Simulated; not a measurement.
# Cooling Bi3.2O66.1Te30.6 (124 atoms) from the melt by DFT dynamics, part 3 of 3

Wanted: the structure of Bi3.2O66.1Te30.6 (124 atoms) in the melt and after a fast quench.

Kohn-Sham DFT, PBE+D3(BJ), PAW (set soft_2, large core), plane waves.

The cell: 4 Bi, 82 O and 38 Te. Only the Γ point is sampled, in a cell whose shortest periodic width is 13 Å. No spin–orbit coupling is included.

So far, density (g/cm³): step 5 (local order late in the run) 5.43; step 8 (distances and neighbours late in the run) 5.43; step 10 (distances and neighbours after relaxation) 5.63.

### Step 11. Single point of the relaxed cell

One more single point at the end of the walk gives the fuller output and checks the residual forces.

File input.yaml:

```yaml
crystal:
  lattice:
    - [12.62633, -0.12054, -0.06162]
    - [-0.12054, 12.8051, -0.4633]
    - [-0.06162, -0.4633, 12.78139]
  atoms:
    - { symbol: Bi, position: [0.85546, 0.57155, 0.64609] }
    - { symbol: Bi, position: [0.68991, 0.2029, 0.86536] }
    - { symbol: Bi, position: [0.94451, 0.56246, 0.0386] }
    - { symbol: Bi, position: [0.89245, 0.08074, 0.33475] }
    - { symbol: O, position: [0.51233, 0.87629, 0.93953] }
    - { symbol: O, position: [0.43559, 0.46325, 0.05647] }
    - { symbol: O, position: [0.77856, 0.97924, 0.19368] }
    - { symbol: O, position: [0.25825, 0.33474, 0.12515] }
    - { symbol: O, position: [0.30547, 0.30269, 0.32395] }
    - { symbol: O, position: [0.61119, 0.95881, 0.76267] }
    - { symbol: O, position: [0.0786, 0.34138, 0.82767] }
    - { symbol: O, position: [0.06124, 0.70936, 0.17664] }
    - { symbol: O, position: [0.09105, 0.54022, 0.95599] }
    - { symbol: O, position: [0.57527, 0.2192, 0.3011] }
    - { symbol: O, position: [0.52255, 0.34124, 0.44722] }
    - { symbol: O, position: [0.03935, 0.05685, 0.11022] }
    - { symbol: O, position: [0.94016, 0.57456, 0.28798] }
    - { symbol: O, position: [0.88895, 0.40188, 0.60269] }
    - { symbol: O, position: [0.40469, 0.55366, 0.68657] }
    - { symbol: O, position: [0.03734, 0.45812, 0.13505] }
    - { symbol: O, position: [0.06614, 0.49975, 0.47817] }
    - { symbol: O, position: [0.34626, 0.74842, 0.9254] }
    - { symbol: O, position: [0.4047, 0.6284, 0.21518] }
    - { symbol: O, position: [0.82714, 0.95346, 0.7317] }
    - { symbol: O, position: [0.1759, 0.88681, 0.19942] }
    - { symbol: O, position: [0.18492, 0.24749, 0.48839] }
    - { symbol: O, position: [0.73548, 0.35756, 0.7924] }
    - { symbol: O, position: [0.93388, 0.52, 0.79475] }
    - { symbol: O, position: [0.70317, 0.48552, 0.4997] }
    - { symbol: O, position: [0.86986, 0.61885, 0.47806] }
    - { symbol: O, position: [0.71719, 0.29081, 0.03953] }
    - { symbol: O, position: [0.57007, 0.68856, 0.5662] }
    [... 86 atom lines left out ...]
    - { symbol: Te, position: [0.65742, 0.92309, 0.93027] }
    - { symbol: Te, position: [0.71104, 0.86187, 0.664] }
    - { symbol: Te, position: [0.92457, 0.37534, 0.81054] }
    - { symbol: Te, position: [0.20775, 0.70814, 0.24211] }
    - { symbol: Te, position: [0.30979, 0.44853, 0.70741] }
    - { symbol: Te, position: [0.95168, 0.32978, 0.48408] }
kpoints:
  mp_grid: { grid: [1, 1, 1] }
hamiltonian:
  xc: pbe
  pseudopotentials: { kind: paw, core: large }
  dispersion: d3bj
scf:
  occupations: { method: fermi_dirac, width: 0.05 }
output:
  forces: true
  stress: true
  populations: true
  dos:
    method: { smearing: { sigma: 0.15 } }
    de: 0.1
    projected: { site_lists: { Bi: [Bi], O: [O], Te: [Te] } }
  eigenvalues: true
  write_density: true
  write_potential: true
  volumetric_format: npy
  elf: true
```

The run is started by

```console
$ dft run input.yaml --threads 32 --pin off --max-ram 143360MiB --backend cuda --events-out ev --progress --plain --runs-dir out
```

Wall time 2.7 s (1 × NVIDIA GB200 with 32 threads of Arm Neoverse V2, shared host); peak memory 1.4 GiB; 8.7 s of CPU time.

That memory is the host's; the program planned up to 5.7 GiB on the GPU.

The run gave:

```
free energy                                      : -283962.1531 eV
free energy per atom                             : -2290.0174 eV/atom
SCF cycles                                       : 15
pressure                                         : -0.006432 GPa
r.m.s. force component                           : 0.00811 eV/Å
longest force                                    : 0.03815 eV/Å
Fermi energy                                     : 6.873 eV
gap (highest filled to lowest empty level) : 1.529 eV
spilling of the projection                       : 0.01042
```

Löwdin charges by element (they lack the spilled electrons, 0.066 e an atom on average):

| element | coordination | atoms | mean charge (e) | spread | least | most |
| --- | --- | --- | --- | --- | --- | --- |
| Bi | all | 4 | 1.45 | 0.0274 | 1.41 | 1.49 |
| O | all | 82 | -0.823 | 0.0671 | -0.883 | -0.409 |
| Te | all | 38 | 1.84 | 0.154 | 0.920 | 1.94 |

States in the cell by windows of 1 eV, zero at the Fermi level; some projections on atomic orbitals stand beside the total:

| from (eV) | to (eV) | total | O p | Te p |
| --- | --- | --- | --- | --- |
| -10 | -9 | 4.2 | 0.7 | 0.3 |
| -9 | -8 | 10.9 | 6.5 | 3.5 |
| -8 | -7 | 52.2 | 32.1 | 16.5 |
| -7 | -6 | 62.8 | 40.6 | 16.2 |
| -6 | -5 | 61.2 | 42.7 | 12.5 |
| -5 | -4 | 80.5 | 66.6 | 7.8 |
| -4 | -3 | 115.9 | 104.6 | 5.2 |
| -3 | -2 | 94.3 | 79.8 | 5.8 |
| -2 | -1 | 12.6 | 9.5 | 1.3 |
| -1 | 0 | 2.0 | 0.7 | 1.2 |
| 0 | 1 | 5.5 | 1.2 | 3.1 |
| 1 | 2 | 48.3 | 10.7 | 27.8 |
| 2 | 3 | 58.0 | 15.0 | 30.9 |
| 3 | 4 | 58.5 | 17.1 | 29.4 |

Between -25 and -10 eV lie 283 more states.

Not all projections were asked for or kept, so they needn't add up to the total.

The levels nearest the highest filled one (over half full), pooled over k-points and spins:

| level less the highest filled one (eV) | occupation |
| --- | --- |
| -1.19 | 2 |
| -1.12 | 2 |
| -1.03 | 2 |
| -0.946 | 2 |
| -0.728 | 2 |
| 0 | 2 |
| 1.53 | 0 |
| 1.66 | 0 |
| 1.77 | 0 |
| 1.80 | 0 |
| 1.83 | 0 |
| 1.86 | 0 |

Mean Löwdin charges: Bi +1.45, O -0.82, Te +1.84 e (they miss 1.0 % of the electrons, so they add up to more than the cell's charge). The largest share in the top eV of filled states is O p (65 % of the projected weight), and in the lowest eV of empty states Te p (61 % of the projected weight).

A closer look about Bi4, one of the 4 Bi atoms: 15 atoms, nearest first, numbered in the order of the input, with positions taken from that point.

| atom | x | y | z | distance (Å) | Löwdin charge (e) |
| --- | --- | --- | --- | --- | --- |
| Bi4 | 0.00 | 0.00 | 0.00 | 0.00 | 1.45 |
| O76 | 0.12 | -1.32 | 1.82 | 2.25 | -0.84 |
| O57 | -0.45 | 1.61 | 1.55 | 2.28 | -0.84 |
| O85 | -2.38 | 0.09 | 0.24 | 2.39 | -0.77 |
| O7 | -1.42 | -1.22 | -1.75 | 2.56 | -0.83 |
| O52 | 1.07 | -2.32 | -0.44 | 2.60 | -0.86 |
| O61 | -1.31 | 1.78 | -1.48 | 2.66 | -0.83 |
| O83 | 1.51 | 2.07 | -1.09 | 2.79 | -0.85 |
| O37 | 2.78 | -0.12 | -0.19 | 2.79 | -0.84 |
| O16 | 1.87 | -0.22 | -2.87 | 3.43 | -0.83 |
| Te94 | -3.00 | 0.52 | -1.59 | 3.43 | 1.88 |
| Te93 | 0.19 | -3.23 | 1.49 | 3.56 | 1.87 |
| Te96 | 2.97 | 1.07 | -1.69 | 3.58 | 1.85 |
| Te124 | 0.71 | 3.11 | 1.79 | 3.66 | 1.90 |
| O36 | -1.36 | -3.43 | 0.40 | 3.71 | -0.85 |

### Step 12. Functional HSE06+D3(BJ) (small core)

HSE06 mixes in a quarter of exact exchange at short range, which counters self-interaction, at a higher cost. Besides, the parameters of the dispersion term change with the functional and the potentials change from large to small cores.

This step: Kohn-Sham DFT, HSE06+D3(BJ), PAW (set soft_2), plane waves.

Edit input.yaml of step 11 so:

```diff
@@ -10,4 +10,3 @@
 hamiltonian:
-  xc: pbe
-  pseudopotentials: { kind: paw, core: large }
+  xc: hse06
   dispersion: d3bj
@@ -24,5 +23 @@
   eigenvalues: true
-  write_density: true
-  write_potential: true
-  volumetric_format: npy
-  elf: true
```

The job ended after 28 s (1 × NVIDIA GB200 with 32 threads; peak memory 9.9 GiB).

That memory is the host's.

The program notes that the exchange threshold is loose for the stress.

Geometry and reference: those of the single point of the relaxed cell.

Keys that differ from the reference: hamiltonian.pseudopotentials.core removed, hamiltonian.pseudopotentials.kind removed and hamiltonian.xc = "hse06".

Forces differ from those of the single point of the relaxed cell by 551 meV/Å r.m.s.; the pressure by -6.5 GPa and the gap by +0.94 eV.

Read from the output:

```
free energy                                      : -361441.9183 eV
free energy per atom                             : -2914.8542 eV/atom
SCF cycles                                       : 25
pressure                                         : -6.479 GPa
r.m.s. force component                           : 0.5528 eV/Å
longest force                                    : 1.447 eV/Å
Fermi energy                                     : 8.391 eV
gap (highest filled to lowest empty level) : 2.466 eV
spilling of the projection                       : 0.007647
```

Length of the force by element:

| element | coordination | atoms | mean length of the force (eV/Å) | spread | least | most |
| --- | --- | --- | --- | --- | --- | --- |
| Bi | all | 4 | 0.603 | 0.192 | 0.389 | 0.888 |
| O | all | 82 | 0.777 | 0.129 | 0.444 | 1.07 |
| Te | all | 38 | 1.26 | 0.133 | 0.754 | 1.45 |

Löwdin charges by element (they lack the spilled electrons, 0.072 e an atom on average):

| element | coordination | atoms | mean charge (e) | spread | least | most |
| --- | --- | --- | --- | --- | --- | --- |
| Bi | all | 4 | 1.56 | 0.0307 | 1.52 | 1.61 |
| O | all | 82 | -0.874 | 0.0705 | -0.934 | -0.446 |
| Te | all | 38 | 1.95 | 0.165 | 0.967 | 2.06 |

Density of states as counts of states in windows of 1 eV (from the Fermi level), total and some projections:

| from (eV) | to (eV) | total | O p | Te p | O s | Te s |
| --- | --- | --- | --- | --- | --- | --- |
| -18 | -16 | 0.0 | 0.0 | 0.0 | 0.0 | 0.0 |
| -16 | -15 | 0.5 | 0.2 | 0.0 | 0.0 | 0.3 |
| -15 | -14 | 18.2 | 5.9 | 0.5 | 1.7 | 9.8 |
| -14 | -13 | 24.1 | 7.4 | 1.0 | 2.8 | 11.5 |
| -13 | -12 | 24.9 | 7.1 | 1.2 | 3.5 | 11.2 |
| -12 | -11 | 14.0 | 3.5 | 0.7 | 2.2 | 5.6 |
| -11 | -10 | 2.2 | 0.4 | 0.2 | 0.4 | 0.9 |
| -10 | -9 | 19.3 | 12.2 | 6.1 | 0.4 | 0.4 |
| -9 | -8 | 53.3 | 33.9 | 15.4 | 1.4 | 1.2 |
| -8 | -7 | 60.9 | 41.1 | 14.3 | 2.3 | 1.2 |
| -7 | -6 | 59.9 | 44.0 | 10.5 | 2.1 | 1.2 |
| -6 | -5 | 82.5 | 70.5 | 6.5 | 1.5 | 1.2 |
| -5 | -4 | 109.7 | 99.8 | 4.4 | 0.8 | 1.8 |
| -4 | -3 | 79.9 | 65.6 | 5.8 | 0.5 | 5.3 |
| -3 | -2 | 24.6 | 17.2 | 3.1 | 0.2 | 3.1 |
| -2 | -1 | 2.0 | 0.6 | 1.3 | 0.0 | 0.0 |
| -1 | 0 | 0.0 | 0.0 | 0.0 | 0.0 | 0.0 |
| 0 | 1 | 0.1 | 0.0 | 0.0 | 0.0 | 0.0 |
| 1 | 2 | 28.5 | 5.2 | 17.1 | 2.6 | 0.4 |
| 2 | 3 | 51.8 | 10.7 | 29.4 | 4.0 | 0.8 |
| 3 | 4 | 50.1 | 12.2 | 26.4 | 2.7 | 1.1 |

Between -26 and -18 eV lie 176 more states.

The stored curve holds about 752 of the 1160 electrons; the rest, give or take the few that broadening carries across the Fermi level, lie in deeper levels below its range.

Not all projections were asked for or kept, so they needn't add up to the total.

The levels nearest the highest filled one (over half full), pooled over k-points and spins:

| level less the highest filled one (eV) | occupation |
| --- | --- |
| -1.37 | 2 |
| -1.30 | 2 |
| -1.17 | 2 |
| -1.12 | 2 |
| -0.957 | 2 |
| 0 | 2 |
| 2.47 | 0 |
| 2.61 | 0 |
| 2.72 | 0 |
| 2.77 | 0 |
| 2.80 | 0 |
| 2.82 | 0 |

### Step 13. Summary of results

```json
{"mean temperature, second half (liquid at 1350 K)": "1323 K", "temperature swing, second half (liquid at 1350 K)": "61.07 K", "mean pressure, second half (liquid at 1350 K)": "1.866 GPa", "slope of the conserved energy against time, by least squares (liquid at 1350 K)": "-0.4428 meV/atom/ps", "mean temperature, second half (held at 300 K)": "300.6 K", "temperature swing, second half (held at 300 K)": "19.4 K", "slope of the conserved energy against time, by least squares (held at 300 K)": "-0.0065 meV/atom/ps", "energy change in the relaxation (cell and atoms relaxed)": "-41.55 meV/atom", "r.m.s. displacement (cell and atoms relaxed)": "0.342 Å", "largest displacement (cell and atoms relaxed)": "0.888 Å", "free energy per atom": "-2290.0174 eV/atom", "density": "5.63 g/cm³", "pressure": "-0.006432 GPa", "r.m.s. force component": "0.00811 eV/Å", "gap (highest filled to lowest empty level)": "1.529 eV", "wall time of the 8 DFT runs": "26 min"}
```

In words: Melting at 1800 K: by the end of the lags followed (0.43 ps), the least mobile element has a mean square displacement of 0.53 Å², too little over such short lags to show that the memory of the start is lost. Liquid at 1350 K: by the end of the lags followed (0.36 ps), the least mobile element has a mean square displacement of 0.61 Å², too little over such short lags to show that the memory of the start is lost. Liquid at 1350 K: the potential energy still drifts by -21 meV/atom between the last two quarters, so the cell isn't at equilibrium and its averages are those of a relaxing fluid. Quench from 1350 to 300 K: the potential energy falls by 173 meV/atom from the first block (1286 K) to the last (363 K); harmonic vibrations alone would give 119 meV/atom, and the rest comes from structural change and anharmonicity. Cell and atoms relaxed: the relaxation changed the energy by -41.5 meV/atom, and atoms moved by 0.34 Å r.m.s., 0.89 Å at most. The highest filled and lowest empty levels differ by 1.53 eV (at Γ alone); a semilocal functional narrows such gaps, while the missing spin–orbit coupling widens them for these heavy elements, so the errors pull opposite ways. In a disordered cell it changes from sample to sample, and tail or defect levels can set it.

HSE06 at the same geometry puts the gap at 2.47 eV, a change of +0.94 eV.

Caveats: The cell was cooled in DFT dynamics at 453 K/ps, far faster than any laboratory quench, so it likely holds more defects and strain than a real glass. At the set density the liquid holds a mean pressure of 1.9 GPa, so this isn't the functional's own density for the liquid at that temperature.

Against the measurements quoted at the start:

| quantity | measured | this cell | difference | method of the measurement |
| --- | --- | --- | --- | --- |
| density, glass | 5.43 g/cm³ | 5.63 g/cm³ | +3.7 % | measured bulk density |
| optical gap, glass | 2.4 eV | 1.53 eV | -0.87 eV | optical absorption, Tauc plot (indirect) |

The cell differs from the measured density by up to 3.7 %. The structures come from short DFT dynamics in a small cell, at a density set beforehand until any relaxation of the cell. An optical gap and a spacing of Kohn–Sham levels are different quantities.

[Logs are printed without paths, hosts, clocks, repeated set-up lines and the standing remarks that a program may print on its own settings, such as how far it seeks lower states.]

[Hosts, paths, dates, database ids (printed as entryN), source tags and the programs' standing remarks are cut or masked in the printed files.]
